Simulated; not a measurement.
## K on Pb(111): change of the work function: cost of one run

Plane-wave DFT, LDA, built-in PAW. The cell holds 37 atoms.

The input, input.yaml:

```yaml
crystal:
  lattice:
    - [10.5005357007, 1.0e-10, 0.0]
    - [5.2502678503, 9.0937306702, 0.0]
    - [0.0, 0.0, 29.9699976598]
  atoms:
    - { symbol: Pb, position: [0.0, 0.0, 0.3003003237] }
    - { symbol: Pb, position: [0.1111111111, 0.1111111111, 0.3956584838] }
    - { symbol: Pb, position: [0.2222222222, 0.2222222222, 0.4889222805] }
[... 28 atom lines left out ...]
    - { symbol: Pb, position: [0.6666666667, 0.3333333333, 0.5774273944] }
    - { symbol: Pb, position: [0.6666666667, 0.6666666667, 0.3003003237] }
    - { symbol: Pb, position: [0.7777777778, 0.7777777778, 0.3956584838] }
    - { symbol: Pb, position: [0.8888888889, 0.8888888889, 0.4889222805] }
    - { symbol: Pb, position: [0.6666666667, 0.6666666667, 0.5774273944] }
    - { symbol: K, position: [0.0, 0.0, 0.6996996763] }
kpoints:
  mp_grid: { grid: [4, 4, 1] }
hamiltonian:
  xc: lda
scf:
  occupations: { method: fermi_dirac, width: 0.1 }
  convergence: { dr2_threshold: 1.0e-08 }
efield:
  axis: 3
  dipole_correction: true
  ramp_position: 0.97
  ramp_width: 0.06
relax:
  f_tol: 0.02
  max_steps: 60
  constraints:
    - { sites: [0, 1, 4, 5, 8, 9, 12, 13, 16, 17, 20, 21, 24, 25, 28, 29, 32, 33] }
output:
  bader: true
  write_potential: true
  write_density: true
  volumetric_format: npy
```

Command:

```bash
dft run input.yaml --threads 4 --pin off --max-ram 12288MiB --backend cpu --events-out ev --progress --plain --runs-dir out
```

The cutoff in use is 420 eV. For reference, a run of the same kind (17 atoms, 5 k-points, 140 bands and 24,863 plane waves; 57 SCF cycles) took 3.6 min and 3.6 GiB on the same hardware.

**Question.** How long does this run take on 4 threads of Arm Neoverse V1, shared host, and how much memory does it need?

A cutoff of 420 eV is a sphere of radius 10.5 Å⁻¹, so a cell of 2862 Å³ holds about V·G³/6π² = 55,929 plane waves. At two electrons a band, the 513 electrons need 257 bands, and 51 more are carried. Symmetry cuts the 4×4×1 mesh from 16 to 4 points. The run has 4 k-points, 308 bands and 56,075 plane waves. Taking the work of a cycle as k-points × spins × bands × plane waves, that is 4 times the reference, or 14 min at the reference's 57 cycles. The run needed 47 SCF cycles over 6 ionic steps, which makes it about 12 min. One copy of the wavefunctions takes 1 GiB at 16 bytes a coefficient, against 0.26 GiB in the reference; grids, projectors and work arrays come on top. Measured: about 15 min, with a peak of 8.1 GiB. The estimate holds within 25 %.

[Logs are printed without paths, hosts, clocks, repeated set-up lines and the standing remarks that a program may print on its own settings, such as how far it seeks lower states.]

[Hosts, paths, dates, database ids (printed as entryN), source tags and the programs' standing remarks are cut or masked in the printed files.]

[Maps of the electrostatic potential energy from the program leave out the sawtooth potential of an applied field or a dipole correction, so their vacuum need not be flat; planar profiles and work functions include it.]
